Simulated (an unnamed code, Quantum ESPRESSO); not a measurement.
# honeycomb AsN, layer by layer, part 4 of 8

What does each added layer of honeycomb AsN bring in screening, and what does it do to the gap?

Quantum ESPRESSO 7.5; plane-wave DFT, PBEsol, GBRV ultrasoft pseudopotentials; geometry by the unnamed code with PAW datasets.

So far. Step 6 (Potential by pp.x, 1 layer): The slope in the vacuum is 0.100 eV/Å for an applied 0.10 V/Å, as it should be. Step 7 (Band structure, 1 layer: no field): Along this path the valence top lies between K and Γ and the conduction bottom at M.

## (9) Geometry from the unnamed code, 2 layers

Level of this step: plane-wave DFT, PBE-D3(BJ), unnamed-code PAW (unnamed code).

System of this step: honeycomb AsN, 2 layers, AA' stacking. The cell holds 4 atoms: 2 N and 2 As. Its edges and angles: a = 2.980 Å, b = 2.980 Å, c = 22.240 Å, α = 90.0°, β = 90.0°, γ = 120.0°. It derives from AsN. Vacuum lies along c.

The input, input.yaml:

```yaml
crystal:
  lattice:
    - [2.98, 0.0, 0.0]
    - [-1.49, 2.5807557033, 0.0]
    - [0.0, 0.0, 22.24]
  atoms:
    - { symbol: "N", position: [0.6666666667, 0.3333333333, 0.3821942446] }
    - { symbol: As, position: [0.3333333333, 0.6666666667, 0.4258093525] }
    - { symbol: "N", position: [0.3333333333, 0.6666666667, 0.5741906475] }
    - { symbol: As, position: [0.6666666667, 0.3333333333, 0.6178057554] }
kpoints:
  mp_grid: { grid: [12, 12, 1] }
hamiltonian:
  xc: pbe
  dispersion: d3bj
scf:
  occupations: { method: fermi_dirac, width: 0.05 }
  convergence: { dr2_threshold: 1.0e-08 }
efield:
  axis: 3
  dipole_correction: true
  ramp_position: 0.97
  ramp_width: 0.04
relax:
  f_tol: 0.01
  cell: { fix: [c, alpha, beta] }
output:
  write_potential: true
  write_density: true
  volumetric_format: npy
```

On the command line:

```bash
> dft run input.yaml --threads 4 --pin off --max-ram 8192MiB --backend cpu --events-out ev --progress --plain --runs-dir out
```

Numbers of over 12 decimals in the logs are rounded to 6 here.

What it wrote:

```text
[...]
Crystal: 4 atoms, lattice volume = 171.040 Å³
Basis set: ecut = 420 eV, 3267 PW (Γ), exchange–correlation on 40×40×300 points (8 copies of the dense FFT grid, shifted against one another)
Bands: 24, of which v1, the nominal top of the filled ones, is band 20 counted from 1 (19 counted from 0)
Symmetry: 6 space group operations
[...]
k-points: 19 of 144 (time reversal used)
[...]
SCF iter   1: F=—  HF=-10478.437018 eV  |F-HF|=—  |Δ(HF+E_count)|=         —  Δρ=3.80e-3  dr2=1.15e-1  ethr=1.77e-3  p=0.041 e·Å  D=4.29e-2 V/Å  ΔV_dip=-0.95 eV  dr2_dipole=5.42e-2  V_vac-E_F(+/−)=4.87/5.83 eV  ⟨swp⟩=7.3  Hψ=2184  notcnv=0
[...]
SCF iter  14: F=-10478.391955 eV  HF=-10478.391955 eV  |F-HF|=3.60e-10  |Δ(HF+E_count)|=   4.20e-9  Δρ=3.86e-7  dr2=1.12e-9  ethr=2.50e-11  p=0.144 e·Å  D=1.52e-1 V/Å  ΔV_dip=-3.39 eV  dr2_dipole=3.31e-10  V_vac-E_F(+/−)=3.85/7.24 eV  ⟨swp⟩=7.9  Hψ=2949  notcnv=0
SCF 1 converged in 14 iterations: F = -10478.391955 eV  dr2 = 1.12e-9
[...]
relax step   1: F+E_penalty+E_count = -10478.39195541 eV  Δ(F+E_penalty+E_count) = +0.000e0 eV  max|allowed force component| = 4.697e-1 eV/Å  Δτ_max = 0.0000 Å  P = -0.981 GPa  Ω = 171.040 Å³  fix = [c, alpha, beta]  reactions: c -0.316 GPa  (14 SCF iters, accepted)
Crystal: 4 atoms, lattice volume = 169.029 Å³
Basis set: ecut = 420 eV, 3243 PW (Γ), exchange–correlation on 40×40×300 points (8 copies of the dense FFT grid, shifted against one another)
[...]
SCF iter  11: F=-10478.414924 eV  HF=-10478.414924 eV  |F-HF|=4.47e-9  |Δ(HF+E_count)|=   2.34e-7  Δρ=1.43e-6  dr2=2.75e-9  ethr=2.50e-11  p=0.147 e·Å  D=1.57e-1 V/Å  ΔV_dip=-3.50 eV  dr2_dipole=8.18e-12  V_vac-E_F(+/−)=3.84/7.34 eV  ⟨swp⟩=8.2  Hψ=3226  notcnv=0
SCF 2 converged in 11 iterations: F = -10478.414924 eV  dr2 = 2.75e-9
relax step   2: F+E_penalty+E_count = -10478.41492396 eV  Δ(F+E_penalty+E_count) = -2.297e-2 eV  max|allowed force component| = 2.698e-1 eV/Å  Δτ_max = 0.1911 Å  P = -0.600 GPa  Ω = 169.029 Å³  energy of the carried Pulay correction = +1.407e-3 eV  fix = [c, alpha, beta]  reactions: c -0.541 GPa  (11 SCF iters, accepted)
Crystal: 4 atoms, lattice volume = 166.982 Å³
Basis set: ecut = 420 eV, 3207 PW (Γ), exchange–correlation on 40×40×300 points (8 copies of the dense FFT grid, shifted against one another)
[...]
SCF iter  10: F=-10478.422702 eV  HF=-10478.422702 eV  |F-HF|=2.88e-8  |Δ(HF+E_count)|=   2.01e-7  Δρ=1.66e-6  dr2=4.02e-9  ethr=2.50e-11  p=0.141 e·Å  D=1.52e-1 V/Å  ΔV_dip=-3.39 eV  dr2_dipole=3.81e-11  V_vac-E_F(+/−)=3.89/7.28 eV  ⟨swp⟩=8.6  Hψ=3326  notcnv=0
SCF 3 converged in 10 iterations: F = -10478.422702 eV  dr2 = 4.02e-9
relax step   3: F+E_penalty+E_count = -10478.42270246 eV  Δ(F+E_penalty+E_count) = -7.779e-3 eV  max|allowed force component| = 8.375e-2 eV/Å  Δτ_max = 0.0654 Å  P = +0.246 GPa  Ω = 166.982 Å³  energy of the carried Pulay correction = +2.857e-3 eV  fix = [c, alpha, beta]  reactions: c +0.106 GPa  (10 SCF iters, accepted)
[...]
relax step   4: F+E_penalty+E_count = -10478.42312603 eV  Δ(F+E_penalty+E_count) = -4.236e-4 eV  max|allowed force component| = 1.267e-2 eV/Å  Δτ_max = 0.0070 Å  P = +0.002 GPa  Ω = 167.729 Å³  energy of the carried Pulay correction = +2.326e-3 eV  fix = [c, alpha, beta]  reactions: c +0.002 GPa  (8 SCF iters, accepted)
[...]
relax step   5: F+E_penalty+E_count = -10478.42318138 eV  Δ(F+E_penalty+E_count) = -5.535e-5 eV  max|allowed force component| = 1.912e-2 eV/Å  Δτ_max = 0.0066 Å  P = -0.008 GPa  Ω = 167.661 Å³  energy of the carried Pulay correction = +2.374e-3 eV  fix = [c, alpha, beta]  reactions: c -0.036 GPa  (7 SCF iters, accepted)
[...]
relax step   6: F+E_penalty+E_count = -10478.42316679 eV  Δ(F+E_penalty+E_count) = +1.459e-5 eV  max|allowed force component| = 2.072e-4 eV/Å  Δτ_max = 0.0011 Å  P = -0.001 GPa  Ω = 167.711 Å³  energy of the carried Pulay correction = +2.338e-3 eV  fix = [c, alpha, beta]  reactions: c -0.004 GPa  (7 SCF iters, accepted)
[...]
SCF iter   5: F=-10478.421122 eV  HF=-10478.421122 eV  |F-HF|=6.28e-10  |Δ(HF+E_count)|=   1.57e-8  Δρ=1.23e-6  dr2=3.58e-9  ethr=2.50e-11  p=0.142 e·Å  D=1.53e-1 V/Å  ΔV_dip=-3.40 eV  dr2_dipole=4.61e-10  V_vac-E_F(+/−)=3.88/7.28 eV  ⟨swp⟩=9.6  Hψ=3494  notcnv=0
SCF 7 converged in 5 iterations: F = -10478.421122 eV  dr2 = 3.58e-9
relax step   7: F+E_penalty+E_count = -10478.42112180 eV  Δ(F+E_penalty+E_count) = +2.045e-3 eV  max|allowed force component| = 2.320e-4 eV/Å  Δτ_max = 0.0000 Å  P = -0.021 GPa  Ω = 167.711 Å³  fix = [c, alpha, beta]  reactions: c -0.005 GPa  stress off target by 2.84e-2 GPa on what of the cell is left free  SCF on the basis re-selected at this cell (its energy is not comparable with the rows above)  (5 SCF iters)
[...]
SCF converged after 5 iterations
Free energy (F): -10478.421122 eV
[...]
Internal energy: -10478.419651 eV  (E = F + TS)
E sigma→0 (E₀):  -10478.420386 eV
Entropy (-TS):   -0.001471 eV (-0.368 meV/atom)
Fermi energy:    -0.319389 eV
Dipole field:    D = 0.152776 V/Å  (p = 0.141598 e·Å, saw-weighted, corrected)
Work function:   Φ+ = 3.8851 eV   Φ− = 7.2828 eV
[...]
--- Forces (eV/Å), atoms counted from 1 ---
  atom   1  N     -0.00000000     0.00000000     0.00014450
  atom   2  As     0.00000000     0.00000000     0.00004063
  atom   3  N      0.00000000    -0.00000000     0.00000823
  atom   4  As     0.00000000    -0.00000000    -0.00024486
  max |Σ_I F_I| component: 5.15e-5 eV/Å
--- Stress (GPa, compression-positive) ---
       -0.028435      -0.000000       0.000000
       -0.000000      -0.028435       0.000000
       -0.000000       0.000000      -0.005221
  P = ⅓ Tr σ = -0.0207 GPa (-0.207 kbar)
--- Band table (eV; the first three rows and the last of 19) ---
  k-point 0: bands = [... 16 lower, -2.7321, -2.1117, -2.1117, -0.8938, 0.5554, 2.3276, 3.3034, 4.3787]
  k-point 1: bands = [... 16 lower, -2.8681, -2.6059, -2.2743, -0.7766, 1.0712, 2.8359, 3.4639, 3.8891]
  k-point 2: bands = [... 16 lower, -4.2282, -2.6804, -2.4289, -0.6308, 1.6505, 3.0032, 3.3602, 4.0858]
  k-point 18: bands = [... 16 lower, -4.6171, -3.4849, -2.9988, -1.8975, 0.5280, 2.1098, 3.1094, 4.6371]
--- Relaxed structure (6 steps of the walk, 6 accepted, 1 SCFs on fresh bases) ---
[...]
cell:  # Å, volume = 167.7115 Å³
    - [2.950860, -2.156766911905443e-18, 0]
    - [-1.475430, 2.555520, 0]
    - [0, 0, 22.24]
  atoms:
    - { symbol: N, position: [0.666667, 0.333333, 0.377286] }
    - { symbol: As, position: [0.333333, 0.666667, 0.420157] }
    - { symbol: N, position: [0.333333, 0.666667, 0.579782] }
    - { symbol: As, position: [0.666667, 0.333333, 0.622775] }
```

Wall time 14 s (4 threads of Arm Neoverse V2, shared host); peak memory 0.41 GiB.

Step by step:

```tsv
step	energy less that of the first step (eV)	largest force component (eV/Å)	pressure (GPa)	volume (Å³)
1	0.0000	0.4697	-0.98	171.04
2	-0.0230	0.2698	-0.60	169.03
3	-0.0307	0.0837	0.25	166.98
4	-0.0312	0.0127	0.00	167.73
5	-0.0312	0.0191	-0.01	167.66
6	-0.0312	0.0002	0.00	167.71
7*	-0.0292	0.0002	-0.02	167.71
```

Relaxation steps marked * repeat the geometry before them on a plane-wave basis chosen anew for their cell, so energy and pressure can jump there.

Forces are held to the 6 operations that the run works with; a distortion that breaks them can't arise in this run.

```tsv
cell as run	before	after	change
a (Å)	2.980	2.951	-1.0 %
b (Å)	2.980	2.951	-1.0 %
```

The atoms that moved most (Å, along periodic axes as changes of fractional coordinates times the final cell, across vacuum about the mean position):

```tsv
atom	dx	dy	dz	length
As2	0.000	0.000	-0.126	0.126
N3	0.000	0.000	0.124	0.124
As4	0.000	0.000	0.111	0.111
N1	0.000	0.000	-0.109	0.109
```

Final coordinates:

```cif
data_structure
_symmetry_space_group_name_H-M 'P 1'
_symmetry_Int_Tables_number 1
_cell_length_a 2.9509
_cell_length_b 2.9509
_cell_length_c 22.2400
_cell_angle_alpha 90.000
_cell_angle_beta 90.000
_cell_angle_gamma 120.000
_cell_volume 167.71
loop_
_atom_site_label
_atom_site_type_symbol
_atom_site_fract_x
_atom_site_fract_y
_atom_site_fract_z
_atom_site_occupancy
N1 N 0.66667 0.33333 0.37729 1
As2 As 0.33333 0.66667 0.42016 1
N3 N 0.33333 0.66667 0.57978 1
As4 As 0.66667 0.33333 0.62278 1
```

This step gave:

* free energy: -10478.4211 eV
* energy at zero smearing: -10478.4204 eV
* smearing term TS: 0.001471 eV
* Fermi energy: -0.3194 eV
* gap by band count: 0.4025 eV
* dipole along the normal: 0.1416 e·Å
* vacuum level at the upper face over a Fermi level inside the gap: 3.885 eV
* vacuum level at the lower face over a Fermi level inside the gap: 7.283 eV

## (10) Ground state, 2 layers: no field

Level of this step: plane-wave DFT, PBEsol, GBRV ultrasoft pseudopotentials (Quantum ESPRESSO 7.5).

The input, n2.f0.in:

```
&control
  prefix = 'n2.f0'
  outdir = './out'
  pseudo_dir = './pseudo'
  calculation = 'scf'
  tprnfor = .true.
  tefield = .true.
  dipfield = .true.
/
&system
  ibrav = 0
  nat = 4
  ntyp = 2
  ecutwfc = 40
  ecutrho = 200
  occupations = 'smearing'
  smearing = 'fd'
  degauss = 0.004
  edir = 3
  emaxpos = 0.97
  eopreg = 0.04
  eamp = 0.0
  nbnd = 14
/
&electrons
  conv_thr = 1e-09
  mixing_beta = 0.4
  electron_maxstep = 120
  mixing_mode = 'plain'
/
ATOMIC_SPECIES
  N   14.0070  n_pbesol_v1.2.uspp.F.UPF
  As  74.9216  as_pbesol_v1.uspp.F.UPF
CELL_PARAMETERS angstrom
  2.95086035603057 -0.00000000000000 -0.00000000000000
  -1.47543017801528 2.55552003134287 0.00000000000000
  -0.00000000000000 -0.00000000000000 22.24000000000000
ATOMIC_POSITIONS crystal
  N   0.666666666667 0.333333333333 0.377285753652
  As  0.333333333333 0.666666666667 0.420156504487
  N   0.333333333333 0.666666666667 0.579782477868
  As  0.666666666667 0.333333333333 0.622775263993
K_POINTS automatic
  12 12 1 0 0 0
```

On the command line:

```bash
> OMP_NUM_THREADS=1 mpirun -n 4 pw.x -nk 4 -in n2.f0.in > n2.f0.out
```

What it wrote:

```text
[banner, memory and clock lines left out]
Program PWSCF v.7.5 starts
[...]
number of electrons       =        20.00
     number of Kohn-Sham states=           14
     kinetic-energy cutoff     =      40.0000  Ry
     charge density cutoff     =     200.0000  Ry
[...]
number of k points=    74  Fermi-Dirac smearing, width (Ry)=  0.0040
[...]
Dense  grid:    54225 G-vectors     FFT dimensions: (  25,  25, 192)
[...]
negative rho (up, down):  1.063E-04 0.000E+00
[...]
Starting wfcs are   16 randomized atomic wfcs
[...]
negative rho (up, down):  1.323E-04 0.000E+00
[...]
estimated scf accuracy    <       1.26800935 Ry
[...]
negative rho (up, down):  1.121E-04 0.000E+00
[...]
estimated scf accuracy    <      70.90767713 Ry
[...]
negative rho (up, down):  1.305E-04 0.000E+00
[...]
estimated scf accuracy    <       4.71395749 Ry
[...]
negative rho (up, down):  1.410E-04 0.000E+00
[...]
estimated scf accuracy    <       0.08340567 Ry
[...]
negative rho (up, down):  1.484E-04 0.000E+00
[...]
estimated scf accuracy    <       0.05205106 Ry
[...]
negative rho (up, down):  1.588E-04 0.000E+00
[...]
estimated scf accuracy    <       0.03181260 Ry
[...]
negative rho (up, down):  1.709E-04 0.000E+00
[...]
estimated scf accuracy    <       0.01181186 Ry
[...]
negative rho (up, down):  1.781E-04 0.000E+00
[...]
estimated scf accuracy    <       0.00946637 Ry
[...]
negative rho (up, down):  1.801E-04 0.000E+00
[...]
estimated scf accuracy    <       0.00739358 Ry
[...]
negative rho (up, down):  1.839E-04 0.000E+00
[...]
estimated scf accuracy    <       0.00615506 Ry
[...]
negative rho (up, down):  3.882E-04 0.000E+00
[...]
estimated scf accuracy    <       0.00390239 Ry
[...]
negative rho (up, down):  2.910E-04 0.000E+00
[...]
estimated scf accuracy    <       0.00023539 Ry
[...]
negative rho (up, down):  2.982E-04 0.000E+00
[...]
estimated scf accuracy    <       0.00017088 Ry
[...]
negative rho (up, down):  3.104E-04 0.000E+00
[...]
estimated scf accuracy    <       0.00004819 Ry
[...]
negative rho (up, down):  3.067E-04 0.000E+00
[...]
estimated scf accuracy    <       0.00000544 Ry
[...]
negative rho (up, down):  3.129E-04 0.000E+00
[...]
estimated scf accuracy    <       0.00000041 Ry
[...]
negative rho (up, down):  3.100E-04 0.000E+00
[...]
estimated scf accuracy    <       0.00000144 Ry
[...]
negative rho (up, down):  3.096E-04 0.000E+00
[...]
estimated scf accuracy    <       0.00000004 Ry
[...]
negative rho (up, down):  3.110E-04 0.000E+00
[...]
Total length         40.3464 bohr
[...]
estimated scf accuracy    <       0.00000003 Ry
[...]
negative rho (up, down):  3.110E-04 0.000E+00
[...]
Computed dipole along edir(3) :
        Dipole                0.2553 Ry au,          0.6489 Debye
        Dipole field          0.0028 Ry au,
        Potential amp.       -0.2287 Ry
        Total length         40.3464 bohr
[...]
the Fermi energy is    -1.2184 ev
!    total energy              =    -119.96438107 Ry
     estimated scf accuracy    <          3.6E-10 Ry
     smearing contrib. (-TS)   =      -0.00016836 Ry
     internal energy E=F+TS    =    -119.96421270 Ry
[...]
one-electron contribution =    -540.91606672 Ry
     hartree contribution      =     275.42397793 Ry
     xc contribution           =     -73.00635080 Ry
     ewald contribution        =     218.53350327 Ry
     electric field correction =       0.00072362 Ry
     convergence has been achieved in  20 iterations
     negative rho (up, down):  3.110E-04 0.000E+00
[...]
Total force =     0.006404     Total SCF correction =     0.000038
[...]
```

This step gave:

- free energy: -1632.1986 eV
- energy at zero smearing: -1632.1974 eV
- Fermi energy: -1.218 eV
- dipole along the normal: 0.1351 e·Å
- valence top, on the run's zero: -1.464 eV
- conduction bottom, on the run's zero: -1.069 eV
- gap by band count: 0.3944 eV

## (11) Electrostatic potential, 2 layers

The input, n2.f0.pot.in:

```
&inputpp
  prefix = 'n2.f0'
  outdir = './out'
  filplot = 'n2.f0.pot.dat'
  plot_num = 11
/
```

On the command line:

```bash
> OMP_NUM_THREADS=1 mpirun -n 4 pp.x -in n2.f0.pot.in > n2.f0.pot.out
```

Numbers from this step:

* slope of the potential above: 3.12e-5 eV/Å
* upper vacuum line continued to the top atoms, over the valence top: 4.301 eV
* slope of the potential below: 5.97e-5 eV/Å
* lower vacuum line continued to the bottom atoms, over the valence top: 7.543 eV
* vacuum level at the upper face over the valence top of the mesh: 4.301 eV
* vacuum level at the lower face over the valence top of the mesh: 7.543 eV

## (12) Self-consistent run, 2 layers: field 0.1 V/Å

n2.f1.in is the input of step 10 with these lines changed:

```diff
@@ -1,3 +1,3 @@
 &control
-  prefix = 'n2.f0'
+  prefix = 'n2.f1'
   outdir = './out'
@@ -21,3 +21,3 @@
   eopreg = 0.04
-  eamp = 0.0
+  eamp = 0.00194469
   nbnd = 14
@@ -29,2 +29,3 @@
   mixing_mode = 'plain'
+  startingpot = 'file'
 /
```

On the command line:

```bash
> cp -r out/n2.f0.save out/n2.f1.save
> OMP_NUM_THREADS=1 mpirun -n 4 pw.x -nk 4 -in n2.f1.in > n2.f1.out
```

What it wrote:

```text
[banner, memory and clock lines left out]
Program PWSCF v.7.5 starts
[...]
number of electrons       =        20.00
     number of Kohn-Sham states=           14
     kinetic-energy cutoff     =      40.0000  Ry
     charge density cutoff     =     200.0000  Ry
[...]
number of k points=    74  Fermi-Dirac smearing, width (Ry)=  0.0040
[...]
Dense  grid:    54225 G-vectors     FFT dimensions: (  25,  25, 192)
[...]
The initial density is read from file :
[...]
negative rho (up, down):  3.110E-04 0.000E+00
[...]
Starting wfcs are   16 randomized atomic wfcs
[...]
negative rho (up, down):  3.119E-04 0.000E+00
[...]
estimated scf accuracy    <       0.00369498 Ry
[...]
negative rho (up, down):  3.110E-04 0.000E+00
[...]
estimated scf accuracy    <       0.07354564 Ry
[...]
negative rho (up, down):  3.110E-04 0.000E+00
[...]
estimated scf accuracy    <       0.00074937 Ry
[...]
negative rho (up, down):  3.113E-04 0.000E+00
[...]
estimated scf accuracy    <       0.00051136 Ry
[...]
negative rho (up, down):  3.115E-04 0.000E+00
[...]
estimated scf accuracy    <       0.00036648 Ry
[...]
negative rho (up, down):  3.115E-04 0.000E+00
[...]
estimated scf accuracy    <       0.00016918 Ry
[...]
negative rho (up, down):  3.116E-04 0.000E+00
[...]
estimated scf accuracy    <       0.00015084 Ry
[...]
negative rho (up, down):  3.118E-04 0.000E+00
[...]
estimated scf accuracy    <       0.00013617 Ry
[...]
negative rho (up, down):  3.121E-04 0.000E+00
[...]
estimated scf accuracy    <       0.00009774 Ry
[...]
negative rho (up, down):  3.120E-04 0.000E+00
[...]
estimated scf accuracy    <       0.00000514 Ry
[...]
negative rho (up, down):  3.119E-04 0.000E+00
[...]
estimated scf accuracy    <       0.00000312 Ry
[...]
negative rho (up, down):  3.117E-04 0.000E+00
[...]
estimated scf accuracy    <       0.00000232 Ry
[...]
negative rho (up, down):  3.117E-04 0.000E+00
[...]
estimated scf accuracy    <       0.00000031 Ry
[...]
negative rho (up, down):  3.117E-04 0.000E+00
[...]
estimated scf accuracy    <       0.00000009 Ry
[...]
negative rho (up, down):  3.117E-04 0.000E+00
[...]
estimated scf accuracy    <       0.00000004 Ry
[...]
negative rho (up, down):  3.117E-04 0.000E+00
[...]
estimated scf accuracy    <          2.0E-09 Ry
[...]
negative rho (up, down):  3.117E-04 0.000E+00
[...]
Computed dipole along edir(3) :
        Dipole                0.3112 Ry au,          0.7910 Debye
        Dipole field          0.0035 Ry au,
        E field amplitude [Ha a.u.]:  1.9447E-03
        Potential amp.       -0.1219 Ry
        Total length         40.3464 bohr
[...]
the Fermi energy is    -1.1819 ev
!    total energy              =    -119.96548307 Ry
     estimated scf accuracy    <          6.0E-10 Ry
     smearing contrib. (-TS)   =      -0.00010826 Ry
     internal energy E=F+TS    =    -119.96537481 Ry
[...]
one-electron contribution =    -540.94703325 Ry
     hartree contribution      =     275.45605915 Ry
     xc contribution           =     -73.00776886 Ry
     ewald contribution        =     218.53350327 Ry
     electric field correction =      -0.00013512 Ry
     convergence has been achieved in  17 iterations
     negative rho (up, down):  3.117E-04 0.000E+00
[...]
Total force =     0.007383     Total SCF correction =     0.000041
[...]
```

This step gave:

```
free energy                          : -1632.2135 eV
energy at zero smearing              : -1632.2128 eV
Fermi energy                         : -1.182 eV
dipole along the normal              : 0.1647 e·Å
valence top, on the run's zero       : -1.457 eV
conduction bottom, on the run's zero : -1.002 eV
gap by band count                    : 0.4549 eV
```

## (13) Electrostatic potential, 2 layers

The input, n2.f1.pot.in:

```
&inputpp
  prefix = 'n2.f1'
  outdir = './out'
  filplot = 'n2.f1.pot.dat'
  plot_num = 11
/
```

On the command line:

```bash
> OMP_NUM_THREADS=1 mpirun -n 4 pp.x -in n2.f1.pot.in > n2.f1.pot.out
```

Numbers from this step:

- slope of the potential above: 0.1000 eV/Å
- upper vacuum line continued to the top atoms, over the valence top: 4.217 eV
- slope of the potential below: 0.1001 eV/Å
- lower vacuum line continued to the bottom atoms, over the valence top: 7.623 eV

The slope in the vacuum is 0.100 eV/Å for an applied 0.10 V/Å, as it should be.

[end of part 4 of 8]

[Logs are printed without paths, hosts, clocks, repeated set-up lines and the standing remarks that a program may print on its own settings, such as how far it seeks lower states.]

[Hosts, paths, dates, database ids (printed as entryN), source tags and the programs' standing remarks are cut or masked in the printed files.]

[Maps of the electrostatic potential energy from the unnamed code leave out the sawtooth potential of an applied field or a dipole correction, so their vacuum need not be flat; planar profiles and work functions include it.]
